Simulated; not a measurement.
**F-terminated Sn(111) slab, 1 bilayer: phonon inputs changed**

Wanted: the effect of changed and faulty phonon settings on F-terminated Sn(111) slab, 1 bilayer.

Calculated with an electronic-structure code; DFT PBE, scalar-relativistic, plane waves, PAW.

### Step 1. Starting point

The cell holds 4 atoms: 2 F and 2 Sn. Cell: a = 5.022 Å, b = 5.022 Å, c = 33.474 Å, α = 90.0°, β = 90.0°, γ = 120.0°. Vacuum lies along c.

### Step 2. Modes at Γ

The cell comes from relaxations at this level that are not shown. The zone centre comes first: it holds the modes that light can see, as far as symmetry allows. No field response is asked, since the mesh shows no gap.

Input file input.yaml:

```yaml
crystal:
  lattice:
    - [5.0217518774, 0.0, 0.0]
    - [-2.5108759387, 4.3489646974, 0.0]
    - [0.0, 0.0, 33.473511648]
  atoms:
    - { symbol: F, position: [0.0, 0.0, 0.1998743307] }
    - { symbol: F, position: [0.3333333333, 0.6666666667, 0.3329872999] }
    - { symbol: Sn, position: [0.0, 0.0, 0.2585217496] }
    - { symbol: Sn, position: [0.3333333333, 0.6666666667, 0.274339881] }
  periodic: [true, true, false]
kpoints:
  mp_grid: { grid: [10, 10, 1] }
hamiltonian:
  xc: pbe
scf:
  occupations: { method: methfessel_paxton, width: 0.15 }
output:
  eigenvalues: true
phonons:
  method: dfpt
```

Run with:

```sh
> dft run input.yaml --threads 8 --pin off --max-ram 14336MiB --backend cpu --events-out ev --progress --plain --runs-dir out
```

Numbers of over 12 decimals in the logs are rounded to 6 here.

Output:

```text
Warning: crystal.symmetry: narrowed to the stabiliser of the run's FFT grids — unitary ops 12 → 6. A phonons.method: dfpt run fills in the rows of the dynamical matrix that it does not solve by its symmetry operations, which is exact only for operations that map its FFT grids onto themselves: filled in by any other, the frequencies could depend on the order in which like atoms are typed, or, by more than the grids' own error, on where the crystal sits among the grids' points. Excluded: 6 operations. The run can therefore solve more perturbations, solve them on more k-points, or both, and cost more. [rest of the remark cut]
Engine: dft, aarch64-unknown-linux-gnu
Pseudopotentials: kind: paw
Pseudopotential: F, paw, valence charge 7, recommended cutoff 420 eV (normal), F.paw
Pseudopotential: Sn, paw, valence charge 14, recommended cutoff 420 eV (normal), Sn.paw
Functional definition: PBE
  parameter kappa = 0.804
  parameter beta = 0.066725
  exchange = pbe_x(kappa = kappa, mu = beta*pi^2/3)
  correlation = pbe_c(beta = beta)
Crystal: 4 atoms, lattice volume = 731.042 Å³
Basis set: ecut = 420 eV, 14397 PW (Γ), exchange–correlation on 72×72×450 points (8 copies of the dense FFT grid, shifted against one another)
Bands: 26, of which v1, the nominal top of the filled ones, is band 21 counted from 1 (20 counted from 0)
Symmetry: 12 space group operations
k-points: 31 of 100 (irreducible under 2 space group operations, time reversal used)
Non-local potential: F, projectors of the file, l = 0: 2, l = 1: 2, l = 2: 1
Non-local potential: Sn, projectors of the file, l = 0: 2, l = 1: 2, l = 2: 2, l = 3: 2
PAW form: soft (Blöchl's): semilocal exchange-correlation on the pseudo side does not see the compensation charge
PAW one-centre angular grid: F, 110 points (default); XC on 64 Gauss nodes
PAW one-centre angular grid: Sn, 590 points (default); XC on 64 Gauss nodes
Initial density: superposition of atomic densities (neutral atoms: chi_scale 0, normalization atom), corrected by the library's trained network
Initial wavefunctions: pseudopotential atomic-orbital guess
Functional: x = pbe(κ = 0.804, μ = 0.219515), c = pbe(β = 0.066725)
SCF iter   1: F=—  HF=-13664.996751 eV  |F-HF|=—  |Δ(HF+E_count)|=         —  Δρ=1.21e-3  dr2=1.58e-2  ethr=1.77e-3  ⟨swp⟩=12.6  Hψ=5730  notcnv=0
preconditioner: auto → LDOS  [insulator: Δε(μ)=0.579 eV  Ē_g=7.792 eV  σ=0.150 eV  W_gap=0.53  n_scr=72 (ndim 8)  ℏωp=5.8 eV  f_vac=0.829  D(μ)=0.43/eV (n_scr^D=2)  ε∞_Penn≈1.6  β→1.0]
SCF iter   2: F=—  HF=-13664.995926 eV  |F-HF|=—  |Δ(HF+E_count)|=   8.25e-4  S|Δr|=    0.00e0  Δρ=1.18e-3  dr2=8.39e-3  ethr=3.77e-5  ⟨swp⟩=3.5  Hψ=2078  notcnv=0  defer=20
SCF iter   3: F=—  HF=-13664.994589 eV  |F-HF|=—  |Δ(HF+E_count)|=   1.34e-3  S|Δr|=    0.00e0  Δρ=7.14e-4  dr2=2.40e-3  ethr=2.00e-5  ⟨swp⟩=2.8  Hψ=1547  notcnv=0  defer=20
SCF iter   4: F=—  HF=-13664.994098 eV  |F-HF|=—  |Δ(HF+E_count)|=   4.91e-4  S|Δr|=    0.00e0  Δρ=1.04e-4  dr2=7.59e-5  ethr=5.72e-6  ⟨swp⟩=3.1  Hψ=1309  notcnv=0  defer=20
SCF iter   5: F=—  HF=-13664.994092 eV  |F-HF|=—  |Δ(HF+E_count)|=   5.60e-6  S|Δr|=    0.00e0  Δρ=4.07e-5  dr2=7.86e-6  ethr=1.81e-7  ⟨swp⟩=3.2  Hψ=1683  notcnv=0  defer=20
SCF iter   6: F=—  HF=-13664.994091 eV  |F-HF|=—  |Δ(HF+E_count)|=   9.02e-7  S|Δr|=    0.00e0  Δρ=7.55e-6  dr2=2.43e-7  ethr=1.87e-8  ⟨swp⟩=3.6  Hψ=1672  notcnv=0  defer=20
SCF iter   7: F=—  HF=-13664.994019 eV  |F-HF|=—  |Δ(HF+E_count)|=   7.26e-5  S|Δr|=    0.00e0  Δρ=8.87e-7  dr2=4.70e-9  ethr=5.79e-10  ⟨swp⟩=3.6  Hψ=1771  notcnv=0  defer=12
SCF iter   8: F=—  HF=-13664.994019 eV  |F-HF|=—  |Δ(HF+E_count)|=   6.09e-8  S|Δr|=    0.00e0  Δρ=2.43e-7  dr2=3.04e-10  ethr=1.12e-11  ⟨swp⟩=3.5  Hψ=1943  notcnv=0  defer=12
SCF iter   9: F=-13664.994019 eV  HF=-13664.994019 eV  |F-HF|=6.95e-10  |Δ(HF+E_count)|=   7.16e-9  S|Δr|=    0.00e0  Δρ=4.08e-8  dr2=6.18e-12  ethr=1.00e-12  ⟨swp⟩=19.8  Hψ=7344  notcnv=0
SCF 1 converged in 9 iterations: F = -13664.994019 eV  dr2 = 6.18e-12
  greatest PAW one-centre occupation: 0.992 electrons in one spin orbital (limit 2), on the Sn atom at site 3 (counted from 0), in its partial waves of l = 2
DFPT response loops at Γ: preconditioner auto → none (partly filled bands, converged f_vac=0.832); β = 0.50; Broyden in place of MSR1
SCF converged after 9 iterations
Stability not checked: this state was not tested for a lower state beside it, because cold or Methfessel-Paxton smearing, or corrected tetrahedra, fill the levels in a way that the test cannot read (fill_not_monotonic; see scf.lower_state_search)
Free energy (F): -13664.994019 eV
Harris-Foulkes:  -13664.994019 eV  (|F-HF|=6.95e-10)
Internal energy: -13664.993703 eV  (E = F + TS)
E sigma→0 (E₀):  -13664.993940 eV
Entropy (-TS):   -0.000316 eV (-0.079 meV/atom)
Fermi energy:    -6.901232 eV
Step filling:    the computed levels leave a gap of 0.0000 eV = 0.0 smearing widths at the electron count; against every level under it full and every level over it empty, smearing changes F+E_penalty+E_count by -0.316 meV and its σ→0 estimate by -0.237 meV
--- Per-component energies (eV) ---
  E_band       = -871.885601
  E_kinetic    = 782.765011
  E_local      = -54033.678545  (includes V_loc(G=0)·N_el)
  E_nonlocal   = 82.815185
  E_hartree    = 26767.670989
  E_xc         = -921.452477
  E_vxc        = -392.315213  (∫ρ·V_xc dr)
  E_paw        = -8676.213172  (= ΣΔE_a)
  E_vpaw       = -846.817949  (= ΣTr[D̂ρ^β])
  E_aug_tail   = 0.004094  (compensation charges beyond the density's cutoff)
  E_ewald      = 22333.095211
  E_smearing   = -0.000316  (= −TS)
  E_closure    = -0.000000  (closes the sum)
  Σ components = -13664.994019   (vs F -13664.994019, Δ=0.00e0)
--- Band table (eV; the first three rows and the last of 31) ---
  k-point 0: bands = [... 17 lower, -10.1920, -10.1920, -7.7517, -6.9056, -6.9056, -5.0170, -3.5516, -3.5516, ... 1 higher]
  k-point 1: bands = [... 17 lower, -10.1906, -10.1792, -8.3265, -7.0199, -6.3267, -4.9308, -3.5668, -3.2853, ... 1 higher]
  k-point 2: bands = [... 17 lower, -10.1883, -10.1480, -9.0105, -7.2674, -5.7507, -4.7132, -3.2731, -2.5925, ... 1 higher]
  k-point 30: bands = [... 17 lower, -10.2030, -10.0231, -9.7604, -8.1828, -4.3111, -3.7496, -2.5103, -2.3553, ... 1 higher]
--- Phonons (Γ-DFPT): 8 representative perturbations + reference, on 31 of 100 k-points (Σ response iterations 41) ---
  ASR residual: 9.831e-4 → 0.000e0 eV/Å²; symmetrization residual: 2.452e-5 eV/Å²
  The last average, over the group as it would stand without the narrowing to the FFT grids, took up to 3.334e-4 eV/Å² of the zone centre's force constants
  ASR residual per site (eV/Å²): 7.69e-4 2.01e-4 6.03e-4 9.83e-4
  Γ frequencies (cm⁻¹): 0.00 0.00 0.00 53.22 53.22 83.49 83.49 94.09 162.82 162.82 566.84 580.03
  non-analytic LO–TO correction: not included (Born effective charges unavailable; polar crystals: no LO–TO splitting at Γ)
```

It took 85 s on 8 threads of Arm Neoverse V2, shared host; peak memory 3 GiB.

The column dr2 measures how far the density is from self-consistency, as an energy; F and HF (Harris–Foulkes) agree once it is small.

This step gave:

| Property | Result |
| --- | --- |
| gap on the k-mesh | 0 eV |
| sum-rule residual before enforcement | 9.83e-4 eV/Å² |
| point group | -3m |
| area per atom | 5.46 Å² |
| highest optical mode at the zone centre (no LO-TO term) | 580.0 cm⁻¹ |
| lowest optical zone-centre mode | 53.22 cm⁻¹ |

Patterns of degenerate modes are one choice out of their space. The modes at Γ (shares of kinetic energy by element, %):

```csv
mode,frequency (cm⁻¹),symmetry,F %,Sn %
1,0.0,acoustic,14,86
2,0.0,acoustic,14,86
3,0.0,acoustic,14,86
4,53.2,Eu,86,14
5,53.2,Eu,86,14
6,83.5,Eg,93,7
7,83.5,Eg,93,7
8,94.1,A1g,13,87
9,162.8,Eg,7,93
10,162.8,Eg,7,93
11,566.8,A1g,87,13
12,580.0,A2u,86,14
```

Displacements in mode 4 (53.2 cm⁻¹), the largest set to 1:
```
F1   0.08  1.00  0.00
F2   0.08  1.00  0.00
Sn3 -0.01 -0.16  0.00
Sn4 -0.01 -0.16  0.00
```

Displacements in mode 6 (83.5 cm⁻¹), the largest set to 1:
```
F1  -0.29  1.00  0.00
F2   0.29 -1.00  0.00
Sn3 -0.03  0.11  0.00
Sn4  0.03 -0.11  0.00
```

Before it was imposed, the acoustic sum rule was missed by 9.8e-4 eV/Å². Small misses are needed for a sound result but don't prove that mesh and cutoff are converged. The lowest optical mode is real, 53.2 cm⁻¹.

### Step 3. Response at finite wavevector

Stability and thermal properties need the whole zone. Linear response on a 2×2×1 q mesh gives force constants as far as a supercell of that size would.

input.yaml, as its differences from that of step 2:

```diff
@@ -21 +21,10 @@
   method: dfpt
+  qmesh: [2, 2, 1]
+  temperatures: { t_max: 1000, t_step: 50 }
+  qpath:
+    path:
+      - [0.0, 0.0, 0.0]
+      - [0.5, 0.0, 0.0]
+      - [0.33333333, 0.33333333, 0.0]
+      - [0.0, 0.0, 0.0]
+    npoints: 10
```

Output:

```text
[...]
Crystal: 4 atoms, lattice volume = 731.042 Å³
Basis set: ecut = 420 eV, 14397 PW (Γ), exchange–correlation on 72×72×450 points (8 copies of the dense FFT grid, shifted against one another)
Bands: 26, of which v1, the nominal top of the filled ones, is band 21 counted from 1 (20 counted from 0)
[... 1 set-up line as in the run before ...]
k-points: 14 of 100 (irreducible under 6 space group operations, time reversal used)
[...]
SCF iter   1: F=—  HF=-13664.996749 eV  |F-HF|=—  |Δ(HF+E_count)|=         —  Δρ=1.22e-3  dr2=1.60e-2  ethr=1.77e-3  ⟨swp⟩=12.6  Hψ=2561  notcnv=0
[...]
SCF iter   9: F=-13664.994019 eV  HF=-13664.994019 eV  |F-HF|=7.17e-10  |Δ(HF+E_count)|=   1.28e-8  S|Δr|=    0.00e0  Δρ=4.23e-8  dr2=7.24e-12  ethr=1.00e-12  ⟨swp⟩=18.9  Hψ=3266  notcnv=0
SCF 1 converged in 9 iterations: F = -13664.994019 eV  dr2 = 7.24e-12
[...]
NSCF: frozen V_eff on 14 k-points
[...]
DFPT response loops at q = (0, 0, 0) (fractional): preconditioner auto → none (partly filled bands, converged f_vac=0.832); β = 0.50; Broyden in place of MSR1
[...]
SCF converged after 9 iterations
[...]
Free energy (F): -13664.994019 eV
[...]
Internal energy: -13664.993703 eV  (E = F + TS)
E sigma→0 (E₀):  -13664.993940 eV
Entropy (-TS):   -0.000316 eV (-0.079 meV/atom)
Fermi energy:    -6.901233 eV
[...]
--- Band table (eV; the first three rows and the last of 14) ---
  k-point 0: bands = [... 17 lower, -10.1920, -10.1920, -7.7517, -6.9056, -6.9056, -5.0170, -3.5516, -3.5516, ... 1 higher]
  k-point 1: bands = [... 17 lower, -10.1906, -10.1792, -8.3265, -7.0199, -6.3267, -4.9308, -3.5668, -3.2853, ... 1 higher]
  k-point 2: bands = [... 17 lower, -10.1883, -10.1480, -9.0105, -7.2674, -5.7507, -4.7132, -3.2731, -2.5925, ... 1 higher]
  k-point 13: bands = [... 17 lower, -10.2108, -9.9600, -9.8651, -8.3944, -3.4920, -3.2008, -2.8486, -2.5750, ... 1 higher]
--- Phonons (Γ-DFPT): 8 representative perturbations + reference (Σ response iterations 42) ---
  ASR residual: 9.635e-4 → 0.000e0 eV/Å²; symmetrization residual: 2.579e-5 eV/Å²
[...]
ASR residual per site (eV/Å²): 7.80e-4 2.08e-4 6.20e-4 9.64e-4
[...]
--- Phonons (arbitrary-q DFPT): 2 irreducible q on the 2×2×1 mesh ---
  q = [0.0000, 0.0000, 0.0000] (star 1, of the zone-centre solve; hermiticity 2.50e-6, symmetrization 1.63e-12, taken by the last average 1.63e-5): -0.00 0.00 0.00 53.22 53.22 83.49 83.49 94.09 162.82 162.82 566.84 580.03
  q = [0.0000, -0.5000, 0.0000] (star 3, 12 solved perturbations on 31 of 100 k-point pairs; hermiticity 1.43e-6, symmetrization 1.73e-10, taken by the last average 1.82e-5): 16.73 23.54 33.90 52.37 87.62 93.46 96.08 131.53 149.32 175.25 551.64 554.37
  sum rule: each row above includes the acoustic sum rule's correction from the zone centre's row sums; it moved no ω² by more than (3.34 cm⁻¹)²
  mesh force constants: q→R imaginary residual 1.41e-17; ASR residual 9.635e-4 → 0.000e0 eV/Å²; symmetrization residual 1.421e-14 eV/Å²
  interpolated dispersion: 31 rows × 12 modes
  density of states and harmonic sums: on the 14×14×1 q-mesh, interpolated from the force constants of a 2×2×1 supercell (no non-analytic term)
  largest difference from the sums on the solved wave vectors: F 6.78e-3 eV, S 1.60e-5 and C_V 5.27e-6 eV/K
  zero-point energy: 0.120629 eV/cell   skipped modes (ω ≤ 0): 18, of them read as no rigid motion or as one in doubt: 15 (6.735e-1 modes/cell left out, lowest -16.13 cm⁻¹)   left out of the sums: 5.74e-2 of the cell's modes: C_V's classical limit lies that fraction below 3 k_B per atom; for a crystal, a wire or a layer, F and S can be off by more, and a phonons.interpolated_qmesh denser along its periods is the remedy for the sampling
```

The job ended after 3 min (8 threads; peak memory 3 GiB).

Numbers from this step:

| Quantity | Value |
| --- | --- |
| sum-rule residual before enforcement | 9.64e-4 eV/Å² |
| lowest frequency on the path | -15.99 cm⁻¹ |
| highest frequency on the path or at a solved wavevector | 580.0 cm⁻¹ |
| lowest mode on the q mesh (acoustic modes at Γ apart) | 16.73 cm⁻¹ |

Frequencies (cm⁻¹) solved at each irreducible wavevector; negative means imaginary. Frequencies by wavevector, by row:

```csv
q in reciprocal lattice units,star,mode 1,mode 2,mode 3,mode 4,mode 10,mode 11,mode 12
0 0 0,1,0,0,0,53.2,162.8,566.8,580
0 -0.5 0,3,16.7,23.5,33.9,52.4,175.2,551.6,554.4
```

Symmetry leaves 2 wavevectors to solve. The lowest mode among them, the acoustic zeros apart, lies at q = (0, -0.5, 0) and is real, 16.7 cm⁻¹. Between them the interpolated path dips to 16i cm⁻¹.

### Step 4. Test: Raman by displacements

The change under test: Raman by displacements. Against the base run the input also has a cap on SCF iterations.

input.yaml, the sections that differ from step 3:

```yaml
scf:
  occupations: { method: methfessel_paxton, width: 0.15 }
  max_iter: 90
phonons:
  method: fd
  supercell: [1, 1, 1]
  raman: true
# crystal, kpoints, hamiltonian, output: as in step 3
```

Output:

```text
Error: invalid value for `phonons.raman`: set with method: fd — Raman tensors are formed of the response to a field inside a basis, which finite displacements do not solve; remove raman or use method: dfpt
```

Wall time 0.02 s (8 threads); peak memory 0.032 GiB.

The program refused the input before any cycle.

The program's message: “Error: invalid value for `phonons.raman`: set with method: fd — Raman tensors are formed of the response to a field inside a basis, which finite displacements do not solve; remove raman or use method: …”

The fault put into the input: Raman tensors asked of finite displacements.

### Step 5. Test: Fermi-Dirac smearing 0.25 eV

The change under test: Fermi-Dirac smearing 0.25 eV. Smearing changes how the states near the Fermi level or the gap screen a displacement.

input.yaml, the sections that differ from step 4:

```yaml
scf:
  occupations: { method: fermi_dirac, width: 0.25 }
phonons:
  method: dfpt
  qmesh: [2, 2, 1]
  temperatures: { t_max: 1000, t_step: 50 }
  qpath:
    path:
      - [0.0, 0.0, 0.0]
      - [0.5, 0.0, 0.0]
      - [0.33333333, 0.33333333, 0.0]
      - [0.0, 0.0, 0.0]
    npoints: 10
# crystal, kpoints, hamiltonian, output: as in step 4
```

Output:

```text
[...]
band count auto-derived: 32 (N_el = 42.0; filled up to band 21; 26 by the electrons, moments and atoms)
[...]
Crystal: 4 atoms, lattice volume = 731.042 Å³
Basis set: ecut = 420 eV, 14397 PW (Γ), exchange–correlation on 72×72×450 points (8 copies of the dense FFT grid, shifted against one another)
Bands: 32, of which v1, the nominal top of the filled ones, is band 21 counted from 1 (20 counted from 0)
[... 1 set-up line as in the run before ...]
k-points: 14 of 100 (irreducible under 6 space group operations, time reversal used)
[...]
SCF iter   1: F=—  HF=-13665.031878 eV  |F-HF|=—  |Δ(HF+E_count)|=         —  Δρ=1.26e-3  dr2=1.80e-2  ethr=1.77e-3  ⟨swp⟩=12.0  Hψ=3336  notcnv=0
[...]
SCF iter   9: F=-13665.028483 eV  HF=-13665.028483 eV  |F-HF|=3.64e-12  |Δ(HF+E_count)|=   1.74e-9  Δρ=4.60e-8  dr2=8.08e-12  ethr=1.00e-12  ⟨swp⟩=33.1  Hψ=4427  notcnv=0
SCF 1 converged in 9 iterations: F = -13665.028483 eV  dr2 = 8.08e-12
[...]
SCF converged after 9 iterations
Free energy (F): -13665.028483 eV
[...]
Internal energy: -13664.935069 eV  (E = F + TS)
E sigma→0 (E₀):  -13664.981776 eV
Entropy (-TS):   -0.093415 eV (-23.354 meV/atom)
Fermi energy:    -6.619901 eV
[...]
--- Band table (eV; the first three rows and the last of 14) ---
  k-point 0: bands = [... 17 lower, -10.1992, -10.1992, -7.7447, -6.9029, -6.9029, -5.0161, -3.5482, -3.5482, ... 7 higher]
  k-point 1: bands = [... 17 lower, -10.1979, -10.1864, -8.3221, -7.0174, -6.3220, -4.9299, -3.5637, -3.2820, ... 7 higher]
  k-point 2: bands = [... 17 lower, -10.1956, -10.1548, -9.0089, -7.2651, -5.7456, -4.7123, -3.2700, -2.5891, ... 7 higher]
  k-point 13: bands = [... 17 lower, -10.2180, -9.9656, -9.8700, -8.3943, -3.4867, -3.1993, -2.8448, -2.5722, ... 7 higher]
  ° read free of the cell's end (the report's vacuum.weakly_bound_levels)
[...]
ASR residual: 8.450e-4 → 0.000e0 eV/Å²; symmetrization residual: 5.218e-5 eV/Å²
[...]
ASR residual per site (eV/Å²): 8.17e-4 2.67e-4 7.26e-4 8.45e-4
[...]
--- Phonons (arbitrary-q DFPT): 2 irreducible q on the 2×2×1 mesh ---
[...]
interpolated dispersion: 31 rows × 12 modes
[...]
```

It took 3.1 min on 8 threads; peak memory 3.2 GiB; 24 min of CPU time.

Numbers from this step:

* sum-rule residual before enforcement: 8.45e-4 eV/Å²
* lowest frequency on the path: -16.02 cm⁻¹
* highest frequency on the path or at a solved wavevector: 579.7 cm⁻¹
* highest optical mode at the zone centre (no LO-TO term): 579.7 cm⁻¹
* lowest optical zone-centre mode: 51.87 cm⁻¹
* lowest mode on the q mesh (acoustic modes at Γ apart): 14.87 cm⁻¹

Frequencies (cm⁻¹) solved at each irreducible wavevector; negative means imaginary. Frequencies by wavevector, by row:

```csv
q in reciprocal lattice units,star,mode 1,mode 2,mode 3,mode 4,mode 10,mode 11,mode 12
0 0 0,1,0,0,0,51.9,177.3,566.3,579.7
0 -0.5 0,3,14.9,22.5,32.5,51.5,174.5,551.2,554.2
```

Patterns of degenerate modes are one choice out of their space. Modes at Γ, with each element's share of the kinetic energy:

```csv
mode,frequency (cm⁻¹),symmetry,F %,Sn %
1,0.0,acoustic,14,86
2,0.0,acoustic,14,86
3,0.0,acoustic,14,86
4,51.9,Eu,86,14
5,51.9,Eu,86,14
6,83.2,Eg,94,6
7,83.2,Eg,94,6
8,90.9,A1g,13,87
9,177.3,Eg,6,94
10,177.3,Eg,6,94
11,566.3,A1g,87,13
12,579.7,A2u,86,14
```

With Fermi-Dirac smearing 0.25 eV the modes on the same q mesh, paired by rank, move by up to 14.5 cm⁻¹.

### Step 6. Summary of results

```yaml
highest_optical_mode_at_the_zone_centre_no_lo_to_term_base: 580 cm⁻¹
lowest_optical_zone_centre_mode_base: 53.2 cm⁻¹
highest_optical_mode_at_the_zone_centre_no_lo_to_term_fermi_dirac_smearing_0p25_ev: 580 cm⁻¹
lowest_optical_zone_centre_mode_fermi_dirac_smearing_0p25_ev: 51.9 cm⁻¹
```

What this shows: With Raman by displacements the run was refused at the start: Raman tensors asked of finite displacements. With Fermi-Dirac smearing 0.25 eV the modes on the same q mesh, paired by rank, move by up to 14.5 cm⁻¹. With no gap, or one that is small against the smearing, the frequencies hang on the k mesh and the smearing, most of all near Kohn anomalies. In a sheet or slab the interpolated bending branch near Γ is rough, since the rotational sum rule isn't imposed. A semilocal functional can close a gap that the real compound would have, so the metallic treatment may be an artefact of the level. Spin-orbit coupling is left out, which can matter for the heavy elements here. A phonon run warned that its eigensolver left some bands unconverged in a pass. The starting cell was built on a prototype and not taken from a measurement. These are harmonic frequencies at zero temperature: anharmonic shifts, linewidths and thermal expansion are left out.

[Logs are printed without paths, hosts, clocks, repeated set-up lines and the standing remarks that a program may print on its own settings, such as how far it seeks lower states.]

[Hosts, paths, dates, database ids (printed as entryN), source tags and the programs' standing remarks are cut or masked in the printed files.]
